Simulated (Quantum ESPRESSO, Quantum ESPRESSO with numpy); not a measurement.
# Carriers in GaP, part 6 of 6

How do electrons and holes move in GaP? Find the band edges, their curvature and the transport coefficients against doping.

Quantum ESPRESSO 7.5; DFT PBEsol, scalar-relativistic, plane waves, GBRV ultrasoft pseudopotentials.

So far. Step 4 (Ground state): At this level the gap is 1.49 eV on the k-mesh of the self-consistent run, which can miss the band edges. Step 6 (Bands along a path): The path shows an indirect gap of 1.45 eV (valence top at Γ, conduction bottom between Γ and X). The least direct gap is 1.83 eV. The relaxed cell has a = 5.430 Å (conventional setting).

## 9. Effective masses

The curvature is taken from levels at small steps around each extremum, in 13 directions and at two step lengths.

Input file bands.in:

```
&control
  verbosity = 'high'
   calculation = 'bands'
   prefix = 'x'
   outdir = './tmp'
   pseudo_dir = './pseudo'
/
&system
  nbnd = 20
   ibrav = 0
   nat = 2
   ntyp = 2
   ecutwfc = 45.0
   ecutrho = 270.0
   occupations = 'fixed'
/
&electrons
  diago_full_acc = .true.
  diago_thr_init = 1.0d-9
   conv_thr = 1.0d-12
   mixing_beta = 0.7
   electron_maxstep = 100
/
ATOMIC_SPECIES
 P      30.9738  P.upf
 Ga     69.7230  Ga.upf
CELL_PARAMETERS angstrom
     0.000000000    2.714873464    2.714873464
     2.714873464    0.000000000    2.714873464
     2.714873464    2.714873464    0.000000000
ATOMIC_POSITIONS crystal
 P      0.000000000   0.000000000   0.000000000
 Ga     0.250000000   0.250000000   0.250000000
K_POINTS crystal
 212
   0.000000000  0.429787763  0.429787763 1
   0.000000000  0.447071185  0.447071185 1
   0.017283421  0.429787763  0.447071185 1
   0.017283421  0.447071185  0.429787763 1
   0.012221224  0.442008988  0.454230212 1
  -0.012221224  0.442008988  0.429787763 1
   0.012221224  0.454230212  0.442008988 1
  -0.012221224  0.429787763  0.442008988 1
      [... 204 more points cut here ...]
```

Started as:

```bash
$ OMP_NUM_THREADS=1 mpirun -n 4 pw.x -nk 4 -in bands.in > bands.out
```

What it wrote:

```text
[banner, memory and clock lines left out]
Program PWSCF v.7.5

     Atomic positions and unit cell read from directory:
     ./tmp/x.save/

     Message from routine setup:
     using ibrav=0 with symmetry is DISCOURAGED, use correct ibrav instead

     G-vector sticks info

     bravais-lattice index     =            0
     lattice parameter (alat)  =       7.2554  a.u.
     unit-cell volume          =     270.0694 (a.u.)^3
     number of atoms/cell      =            2
     number of atomic types    =            2
     number of electrons       =        24.00
     number of Kohn-Sham states=           20
     kinetic-energy cutoff     =      45.0000  Ry
     charge density cutoff     =     270.0000  Ry
     Exchange-correlation= SLA  PW   PSX  PSC
                           (   1   4  10   8   0   0   0)

     celldm(1)=   7.255435  celldm(2)=   0.000000  celldm(3)=   0.000000
     celldm(4)=   0.000000  celldm(5)=   0.000000  celldm(6)=   0.000000

     crystal axes: (cart. coord. in units of alat)
               a(1) = (   0.000000   0.707107   0.707107 )
               a(2) = (   0.707107   0.000000   0.707107 )
               a(3) = (   0.707107   0.707107   0.000000 )

     reciprocal axes: (cart. coord. in units 2 pi/alat)
               b(1) = ( -0.707107  0.707107  0.707107 )
               b(2) = (  0.707107 -0.707107  0.707107 )
               b(3) = (  0.707107  0.707107 -0.707107 )

     PseudoPot. # 1 for P  read from file:
     ./pseudo/P.upf
     Pseudo is Ultrasoft + core correction, Zval =  5.0
     Using radial grid of  903 points,  6 beta functions with:
                l(1) =   0
                l(2) =   0
                l(3) =   1
                l(4) =   1
                l(5) =   2
                l(6) =   2
     Q(r) pseudized with  8 coefficients,  rinner =    1.300   1.300   1.300
                                                       1.300   1.300

     PseudoPot. # 2 for Ga read from file:
     ./pseudo/Ga.upf
     Pseudo is Ultrasoft + core correction, Zval = 19.0
     Using radial grid of  871 points,  6 beta functions with:
                l(1) =   0
                l(2) =   0
                l(3) =   1
                l(4) =   1
                l(5) =   2
                l(6) =   2
     Q(r) pseudized with  8 coefficients,  rinner =    1.250   1.250   1.250
                                                       1.250   1.250

     atomic species   valence    mass     pseudopotential
     P                 5.00    30.97380     P ( 1.00)
     Ga               19.00    69.72300     Ga( 1.00)

     24 Sym. Ops. (no inversion) found

   Cartesian axes

     site n.     atom                  positions (alat units)
         1        P      tau(   1) = (   0.0000000   0.0000000   0.0000000  )
         2        Ga     tau(   2) = (   0.3535534   0.3535534   0.3535534  )

   Crystallographic axes

     site n.     atom                  positions (cryst. coord.)
         1        P      tau(   1) = (  0.0000000  0.0000000  0.0000000  )
         2        Ga     tau(   2) = (  0.2500000  0.2500000  0.2500000  )

     number of k points=   212
                       cart. coord. in units 2pi/alat
        k(    1) = (   0.6078117  -0.0000000   0.0000000), wk =   0.0094340
        k(    2) = (   0.6322541   0.0000000  -0.0000000), wk =   0.0094340
        k(    3) = (   0.6078117   0.0244424  -0.0000000), wk =   0.0094340
        k(    4) = (   0.6078117  -0.0000000   0.0244424), wk =   0.0094340
        k(    5) = (   0.6250951   0.0172834  -0.0000000), wk =   0.0094340
        k(    6) = (   0.6250951  -0.0172834   0.0000000), wk =   0.0094340
        [...]

                       cryst. coord.
        k(    1) = (  -0.0000000   0.4297878   0.4297878), wk =   0.0094340
        k(    2) = (  -0.0000000   0.4470712   0.4470712), wk =   0.0094340
        k(    3) = (   0.0172834   0.4297878   0.4470712), wk =   0.0094340
        k(    4) = (   0.0172834   0.4470712   0.4297878), wk =   0.0094340
        k(    5) = (   0.0122212   0.4420090   0.4542302), wk =   0.0094340
        k(    6) = (  -0.0122212   0.4420090   0.4297878), wk =   0.0094340
        [...]

     Dense  grid:    20179 G-vectors     FFT dimensions: (  40,  40,  40)

     Smooth grid:    11017 G-vectors     FFT dimensions: (  32,  32,  32)

     Dynamical RAM for                 wfc:       0.42 MB

     Dynamical RAM for     wfc (w. buffer):       0.42 MB

     Dynamical RAM for           str. fact:       0.62 MB

     Dynamical RAM for           local pot:       0.00 MB

     Dynamical RAM for          nlocal pot:       0.76 MB

     Dynamical RAM for                qrad:       2.64 MB

     Dynamical RAM for          rho,v,vnew:       2.39 MB

     Dynamical RAM for           G-vectors:       1.24 MB

     Dynamical RAM for          h,s,v(r/c):       0.07 MB

     Dynamical RAM for          <psi|beta>:       0.01 MB

     Dynamical RAM for                 psi:       0.84 MB

     Dynamical RAM for                hpsi:       0.84 MB

     Dynamical RAM for                spsi:       0.84 MB

     Dynamical RAM for      wfcinit/wfcrot:       0.85 MB

     Dynamical RAM for           addusdens:      14.62 MB

     The potential is recalculated from file :
     ./tmp/x.save/charge-density

     Starting wfcs are   16 randomized atomic wfcs +    4 random wfcs

     Band Structure Calculation
     Davidson diagonalization with overlap

     Computing kpt #:     1  of    53 on this pool

     Computing kpt #:     2  of    53 on this pool

     Computing kpt #:     3  of    53 on this pool

     Computing kpt #:     4  of    53 on this pool

     Computing kpt #:     5  of    53 on this pool

     Computing kpt #:     6  of    53 on this pool

     Computing kpt #:     7  of    53 on this pool

     Computing kpt #:     8  of    53 on this pool

     Computing kpt #:     9  of    53 on this pool

     Computing kpt #:    10  of    53 on this pool

     Computing kpt #:    11  of    53 on this pool

     Computing kpt #:    12  of    53 on this pool

     Computing kpt #:    13  of    53 on this pool

     Computing kpt #:    14  of    53 on this pool

     Computing kpt #:    15  of    53 on this pool

     Computing kpt #:    16  of    53 on this pool

[...]
Computing kpt #:    46  of    53 on this pool

     Computing kpt #:    47  of    53 on this pool

     Computing kpt #:    48  of    53 on this pool

     Computing kpt #:    49  of    53 on this pool

     Computing kpt #:    50  of    53 on this pool

     Computing kpt #:    51  of    53 on this pool

     Computing kpt #:    52  of    53 on this pool

     Computing kpt #:    53  of    53 on this pool

     ethr =  1.00E-09,  avg # of iterations = 48.6

     End of band structure calculation

          k = 0.6078-0.0000 0.0000 (  1379 PWs)   bands (ev):

   -86.0829 -86.0827 -86.0827  -6.8506  -6.6646  -6.6646  -6.6619  -6.6032
    -2.0969   1.3569   5.1232   5.1232   9.2356   9.7650  17.6763  17.6763
    18.4444  19.8630  21.4766  21.4766

          k = 0.6323 0.0000-0.0000 (  1371 PWs)   bands (ev):

   -86.0827 -86.0827 -86.0827  -6.8526  -6.6631  -6.6631  -6.6628  -6.6027
    -1.9650   1.1841   5.0868   5.0868   9.2409   9.6629  17.9447  17.9447
    18.6520  19.9603  21.1729  21.1729

          k = 0.6078 0.0244-0.0000 (  1375 PWs)   bands (ev):

   -86.0828 -86.0827 -86.0827  -6.8504  -6.6650  -6.6649  -6.6614  -6.6033
    -2.0948   1.3570   5.1075   5.1154   9.2627   9.7882  17.5418  17.6733
    18.5215  19.8787  21.4080  21.4841

          k = 0.6078-0.0000 0.0244 (  1375 PWs)   bands (ev):

   -86.0828 -86.0827 -86.0827  -6.8504  -6.6650  -6.6649  -6.6614  -6.6033
    -2.0948   1.3570   5.1075   5.1154   9.2627   9.7882  17.5418  17.6733
    18.5215  19.8787  21.4080  21.4841

     [... levels at further points cut ...]
          k = 0.0106-0.0106-0.0106 (  1387 PWs)   bands (ev):

   -86.0830 -86.0830 -86.0830  -6.7306  -6.7303  -6.7303  -6.6251  -6.6251
    -4.8195   7.7474   7.7849   7.7849   9.6529  11.6124  11.6146  11.6146
    16.4286  17.4822  17.4822  20.0910

     XML data file, pseudopotentials, collected wavefunctions
```

Elapsed: 13 s, on 4 MPI ranks of Intel Xeon Platinum 8559C (Emerald Rapids), shared host; peak memory 0.09 GiB.

This step gave:

```yaml
gap: 1.447 eV
least_direct_gap_at_the_extrema: 1.835 eV
```

Principal masses from central differences at 0.008 and 0.03 1/Å; none where several bands meet, where no mass tensor could be fitted or where the gap at the point is too small for a parabola; 0.04 and 0.08 1/Å away from Γ, extrapolated to zero step, since the plane-wave count jumps with k. Band extrema:

| band | point | k1 | k2 | k3 | valleys in the zone | degeneracy | E - E_VBM (eV) | direct gap there (eV) | m1 (m_e) | m2 (m_e) | m3 (m_e) | DOS mass of one valley (m_e) | conductivity mass (m_e) | non-parabolicity (1/eV) |
| --- | --- | --- | --- | --- | --- | --- | --- | --- | --- | --- | --- | --- | --- | --- |
| conduction | Γ-X 0.86 | 0 | 0.4298 | 0.4298 | 6 | 1 | 1.447 | 4.112 | 0.224 | 0.224 | 1.11 | 0.382 | 0.305 | - |
| conduction | L | 0 | 0 | -0.5 | 4 | 1 | 1.617 | 2.761 | 0.132 | 0.132 | 1.8 | 0.316 | 0.192 | - |
| conduction | Γ | 0 | 0 | 0 | 1 | 1 | 1.835 | 1.835 | 0.113 | 0.113 | 0.113 | 0.113 | 0.113 | 0.8 |
| valence | Γ | 0 | 0 | 0 | 1 | 3 | 0 | 1.835 | - | - | - | - | - | - |

Cartesian directions of the cell. Directional masses, by row:

| band | point | branch from the edge | offset from the edge (eV) | m along 100 (m_e) | m along 010 (m_e) | m along 001 (m_e) | m along 110 (m_e) | m along 101 (m_e) | m along 011 (m_e) | m along 111 (m_e) |
| --- | --- | --- | --- | --- | --- | --- | --- | --- | --- | --- |
| conduction | Γ-X 0.86 | 1 | 0 | 1.11 | 0.224 | 0.224 | 0.373 | 0.373 | 0.225 | 0.305 |
| conduction | L | 1 | 0 | 0.191 | 0.191 | 0.191 | 0.346 | 0.132 | 0.132 | 0.148 |
| conduction | Γ | 1 | 0 | 0.112 | 0.112 | 0.112 | 0.113 | 0.113 | 0.113 | 0.113 |
| valence | Γ | 1 | 0 | 0.368 | 0.368 | 0.368 | 2.72 | 2.72 | 2.72 | 0.87 |
| valence | Γ | 2 | 0 | 0.368 | 0.368 | 0.368 | 0.368 | 0.368 | 0.368 | 0.87 |
| valence | Γ | 3 | 0 | 0.109 | 0.109 | 0.109 | 0.0869 | 0.0869 | 0.0869 | 0.0814 |

The band alignment (eV, zero at the valence-band maximum):

|  | energy (eV) |
| --- | --- |
| conduction Γ-X 0.86 | 1.45 |
| conduction L | 1.62 |
| conduction Γ | 1.83 |
| valence Γ | 0.00 |
| valence Γ | 0.00 |
| valence Γ | 0.00 |

The refined gap is 1.447 eV, 47 meV under the value on the ground-state mesh, which misses an extremum. The valence top is threefold here, which spin–orbit coupling would split.

## 10. Transport from the interpolated bands

The bands are interpolated by star functions and summed on a fine mesh. With rigid bands and one relaxation time τ, the Seebeck coefficient is free of τ and the conductivities scale with it.

This step: DFT PBEsol, scalar-relativistic, plane waves, GBRV ultrasoft pseudopotentials (Quantum ESPRESSO with numpy post-processing).

This step gave:

- hole density-of-states mass at 300 K: 1.21 m_e, all valleys
- electron density-of-states mass at 300 K: 1.29 m_e, all valleys; rough where light
- gap used: 1.447 eV

Rigid bands, constant relaxation time; rows that the mesh does not resolve are left out; x, y and z agree. Transport, by row, the first 40 of 48 rows:

| T (K) | doping (cm^-3, + holes) | mu - E_VBM (eV) | S x (uV/K) | sigma/tau x (1/(Ω m s)) | kappa_e/tau x (W/(m K s)) | S² sigma/tau x (W/(m K² s)) | R_H, B along z (cm³/C) | Lorenz number (1e-8 V²/K²) | conductivity mass (m_e) | minority/majority carriers | mean S with tau ~ 1/DOS (uV/K) |
| --- | --- | --- | --- | --- | --- | --- | --- | --- | --- | --- | --- |
| 300 | -1.00e21 | 1.686 | -59 | 6.89e19 | 5.06e14 | 2.40e11 | -0.00415 | 2.45 | 0.409 | 1.60e-30 | -29.7 |
| 300 | -3.00e20 | 1.561 | -85.2 | 2.14e19 | 1.51e14 | 1.55e11 | -0.0156 | 2.35 | 0.394 | 6.80e-28 | -45.4 |
| 300 | -1.00e20 | 1.494 | -146.9 | 7.79e18 | 4.66e13 | 1.68e11 | -0.0505 | 1.99 | 0.362 | 2.70e-26 | -109.3 |
| 300 | -3.00e19 | 1.448 | -238.5 | 2.44e18 | 1.33e13 | 1.39e11 | -0.172 | 1.82 | 0.347 | 5.30e-25 | -197.7 |
| 300 | -1.00e19 | 1.415 | -329.6 | 8.22e17 | 4.36e12 | 8.93e10 | -0.517 | 1.77 | 0.343 | 5.60e-24 | -287 |
| 300 | -3.00e18 | 1.383 | -432.1 | 2.48e17 | 1.30e12 | 4.62e10 | -1.73 | 1.75 | 0.341 | 6.60e-23 | -388.8 |
| 300 | -1.00e18 | 1.354 | -526.4 | 8.27e16 | 4.33e11 | 2.29e10 | -5.18 | 1.75 | 0.341 | 6.00e-22 | -482.9 |
| 300 | -1.00e17 | 1.294 | -724.7 | 8.27e15 | 4.32e10 | 4.34e9 | -51.8 | 1.74 | 0.341 | 6.10e-20 | -681.1 |
| 300 | 1.00e17 | 0.1503 | 748.3 | 6.75e15 | 4.06e10 | 3.78e9 | 67.6 | 2 | 0.417 | 6.10e-20 | 670.6 |
| 300 | 1.00e18 | 0.0905 | 550.2 | 6.76e16 | 4.06e11 | 2.05e10 | 6.75 | 2 | 0.417 | 6.00e-22 | 472.7 |
| 300 | 3.00e18 | 0.0616 | 456 | 2.03e17 | 1.22e12 | 4.23e10 | 2.24 | 1.99 | 0.416 | 6.60e-23 | 379.2 |
| 300 | 1.00e19 | 0.0288 | 354.1 | 6.82e17 | 4.05e12 | 8.56e10 | 0.666 | 1.98 | 0.413 | 5.50e-24 | 279.5 |
| 300 | 3.00e19 | -0.004 | 263.9 | 2.08e18 | 1.21e13 | 1.45e11 | 0.216 | 1.93 | 0.406 | 5.20e-25 | 196.6 |
| 300 | 1.00e20 | -0.0485 | 170 | 7.16e18 | 4.01e13 | 2.07e11 | 0.0605 | 1.87 | 0.393 | 2.80e-26 | 128.1 |
| 300 | 3.00e20 | -0.1113 | 89.6 | 2.17e19 | 1.31e14 | 1.74e11 | 0.0186 | 2.02 | 0.389 | 8.20e-28 | 70.3 |
| 300 | 1.00e21 | -0.2517 | 39.5 | 6.48e19 | 4.63e14 | 1.01e11 | 0.0051 | 2.38 | 0.435 | 1.10e-30 | 19.7 |
| 600 | -1.00e21 | 1.672 | -109.1 | 7.03e19 | 1.00e15 | 8.36e11 | -0.00422 | 2.38 | 0.401 | 9.90e-16 | -59.3 |
| 600 | -3.00e20 | 1.537 | -166.2 | 2.13e19 | 3.04e14 | 5.88e11 | -0.015 | 2.38 | 0.397 | 4.50e-14 | -103.6 |
| 600 | -1.00e20 | 1.454 | -241.2 | 7.33e18 | 9.83e13 | 4.26e11 | -0.0473 | 2.24 | 0.384 | 6.70e-13 | -180 |
| 600 | -3.00e19 | 1.382 | -337.7 | 2.24e18 | 2.89e13 | 2.55e11 | -0.161 | 2.15 | 0.378 | 9.00e-12 | -277.3 |
| 600 | -1.00e19 | 1.322 | -430.3 | 7.50e17 | 9.58e12 | 1.39e11 | -0.484 | 2.13 | 0.376 | 8.60e-11 | -370.1 |
| 600 | -3.00e18 | 1.259 | -533.3 | 2.25e17 | 2.87e12 | 6.41e10 | -1.62 | 2.12 | 0.375 | 9.70e-10 | -473.2 |
| 600 | -1.00e18 | 1.202 | -627.8 | 7.52e16 | 9.55e11 | 2.96e10 | -4.85 | 2.12 | 0.375 | 8.80e-9 | -567.6 |
| 600 | -1.00e17 | 1.083 | -826.1 | 7.52e15 | 9.55e10 | 5.13e9 | -48.5 | 2.12 | 0.375 | 8.80e-7 | -766 |
| 600 | 1.00e17 | 0.362 | 830.8 | 6.98e15 | 7.14e10 | 4.82e9 | 58.7 | 1.7 | 0.403 | 8.80e-7 | 779.2 |
| 600 | 1.00e18 | 0.2428 | 632.4 | 6.99e16 | 7.14e11 | 2.79e10 | 5.87 | 1.7 | 0.403 | 8.80e-9 | 581 |
| 600 | 3.00e18 | 0.1857 | 537.8 | 2.10e17 | 2.14e12 | 6.06e10 | 1.95 | 1.7 | 0.403 | 9.70e-10 | 486.6 |
| 600 | 1.00e19 | 0.1225 | 434.3 | 6.99e17 | 7.16e12 | 1.32e11 | 0.585 | 1.71 | 0.403 | 8.60e-11 | 384 |
| 600 | 3.00e19 | 0.0629 | 340.4 | 2.10e18 | 2.16e13 | 2.43e11 | 0.193 | 1.72 | 0.403 | 9.00e-12 | 292.4 |
| 600 | 1.00e20 | -0.0091 | 239.1 | 7.01e18 | 7.37e13 | 4.01e11 | 0.0568 | 1.75 | 0.402 | 6.70e-13 | 197.4 |
| 600 | 3.00e20 | -0.0927 | 151.5 | 2.08e19 | 2.36e14 | 4.77e11 | 0.0182 | 1.89 | 0.407 | 4.40e-14 | 117.2 |
| 600 | 1.00e21 | -0.2425 | 78.9 | 6.40e19 | 8.54e14 | 3.98e11 | 0.00507 | 2.22 | 0.44 | 7.40e-16 | 46.9 |
| 900 | -1.00e21 | 1.65 | -150.3 | 7.13e19 | 1.46e15 | 1.61e12 | -0.00425 | 2.27 | 0.395 | 1.20e-10 | -90.6 |
| 900 | -3.00e20 | 1.498 | -226.3 | 2.14e19 | 4.47e14 | 1.09e12 | -0.0147 | 2.32 | 0.395 | 2.90e-9 | -153.6 |
| 900 | -1.00e20 | 1.393 | -309.4 | 7.20e18 | 1.49e14 | 6.90e11 | -0.0451 | 2.3 | 0.391 | 3.40e-8 | -235.1 |
| 900 | -3.00e19 | 1.293 | -408.7 | 2.17e18 | 4.47e13 | 3.63e11 | -0.152 | 2.28 | 0.389 | 4.10e-7 | -334.3 |
| 900 | -1.00e19 | 1.206 | -502.1 | 7.26e17 | 1.49e13 | 1.83e11 | -0.457 | 2.28 | 0.388 | 3.80e-6 | -427.6 |
| 900 | -3.00e18 | 1.111 | -605.3 | 2.18e17 | 4.49e12 | 7.99e10 | -1.53 | 2.29 | 0.388 | 4.30e-5 | -530.8 |
| 900 | -1.00e18 | 1.026 | -699.1 | 7.27e16 | 1.59e12 | 3.55e10 | -4.57 | 2.42 | 0.388 | 3.80e-4 | -624.6 |
| 900 | -1.00e17 | 0.8502 | -828.5 | 7.79e15 | 1.09e12 | 5.35e9 | -39.8 | 15.5 | - | 0.036 | -753.3 |

Mean of the diagonal. The Seebeck coefficient by p-type doping:

| p-type doping (cm^-3) | 300 K (μV/K) | 600 K (μV/K) | 900 K (μV/K) |
| --- | --- | --- | --- |
| 1.0e17 | 748 | 831 | 800 |
| 1.0e18 | 550 | 632 | 679 |
| 3.0e18 | 456 | 538 | 586 |
| 1.0e19 | 354 | 434 | 482 |
| 3.0e19 | 264 | 340 | 388 |
| 1.0e20 | 170 | 239 | 286 |
| 3.0e20 | 89.6 | 152 | 196 |
| 1.0e21 | 39.5 | 78.9 | 114 |

The density of states by energy, zero at the valence-band maximum; read off at these points:

| energy (eV) | density of states (states/eV/cell) |
| --- | --- |
| -1.50 | 1.35 |
| -1.40 | 1.27 |
| -1.30 | 1.37 |
| -1.20 | 1.26 |
| -1.10 | 1.09 |
| -1.00 | 0.856 |
| -0.90 | 0.708 |
| -0.80 | 0.586 |
| -0.70 | 0.524 |
| -0.60 | 0.488 |
| -0.50 | 0.379 |
| -0.40 | 0.311 |
| -0.30 | 0.302 |
| -0.20 | 0.215 |
| -0.10 | 0.158 |
| 0.00 | 0.014 |
| 0.10 | 0 |
| 0.20 | 0 |
| 0.30 | 0 |
| 0.40 | 0 |
| 0.50 | 0 |
| 0.60 | 0 |
| 0.70 | 0 |
| 0.80 | 0 |
| 0.90 | 0 |
| 1.00 | 0 |
| 1.10 | 0 |
| 1.20 | 0 |
| 1.30 | 0 |
| 1.40 | 0 |
| 1.50 | 0.099 |
| 1.60 | 0.178 |
| 1.70 | 0.312 |
| 1.80 | 0.486 |
| 1.90 | 0.538 |
| 2.00 | 0.613 |
| 2.10 | 0.7 |
| 2.20 | 0.856 |
| 2.30 | 0.957 |
| 2.40 | 1.16 |
| 2.50 | 1.28 |
| 2.60 | 1.48 |
| 2.70 | 1.77 |
| 2.74 | 1.91 |
| 2.80 | 1.69 |
| 2.90 | 1.73 |

Settings: bands on 18×18×18 points, 1247 star functions (5 a point), sums on 108×108×108; no shift of the gap.

The thermal density-of-states mass of electrons, 1.3 mₑ, agrees with 1.3 mₑ from the curvature and the valley count.

## 11. What came out

* gap: 1.447 eV, indirect
* valence-band maximum: Γ
* conduction-band minimum: Γ–X at 0.86
* electron masses (mₑ): 0.224, 0.224, 1.11
* electron valleys: 6
* hole masses along [100], from the top branch down (mₑ): 0.368, 0.368, 0.109
* hole masses along [111], from the top branch down (mₑ): 0.87, 0.87, 0.0814
* Seebeck coefficient at 300 K, n-type 1e19 cm⁻³ (x, y, z): -330, -330, -330 µV/K
* Seebeck coefficient at 300 K, p-type 1e19 cm⁻³ (x, y, z): 354, 354, 354 µV/K

In words: GaP has an indirect gap of 1.45 eV at this level, from Γ to Γ–X at 0.86, with conductivity masses of 0.30 mₑ (from the curvature) for electrons and 0.42 mₑ (thermal average) for holes. The conduction valley is strongly anisotropic: its heaviest mass is 5.0 times its lightest. A second conduction valley lies only 0.170 eV higher and fills at high doping or temperature. The valence top is 3-fold degenerate, so holes have several branches whose masses depend on direction. Spin–orbit coupling, left out here, would split a branch off, which lowers the hole density of states and the p-type Seebeck coefficient. At 1e20 cm⁻³ and 300 K the power factor over τ is larger for holes, by a factor of 1.2; equal relaxation times are assumed, which favours heavy bands. Between 1e17 and 1e18 cm⁻³ the Seebeck coefficient of holes falls by 198 µV/K, the (k/e) ln 10 = 198 µV/K a decade of a non-degenerate gas. Semilocal functionals usually give gaps that are too small, and light masses that are too light along with them. Spin–orbit coupling is left out, which can shift and split bands of the heavier elements.

[Launcher and loader lines and one remark on files are left out of these logs.]

[Logs are printed without paths, hosts, clocks, repeated set-up lines and the standing remarks that a program may print on its own settings, such as how far it seeks lower states.]

[Hosts, paths, dates, database ids (printed as entryN), source tags and the programs' standing remarks are cut or masked in the printed files.]
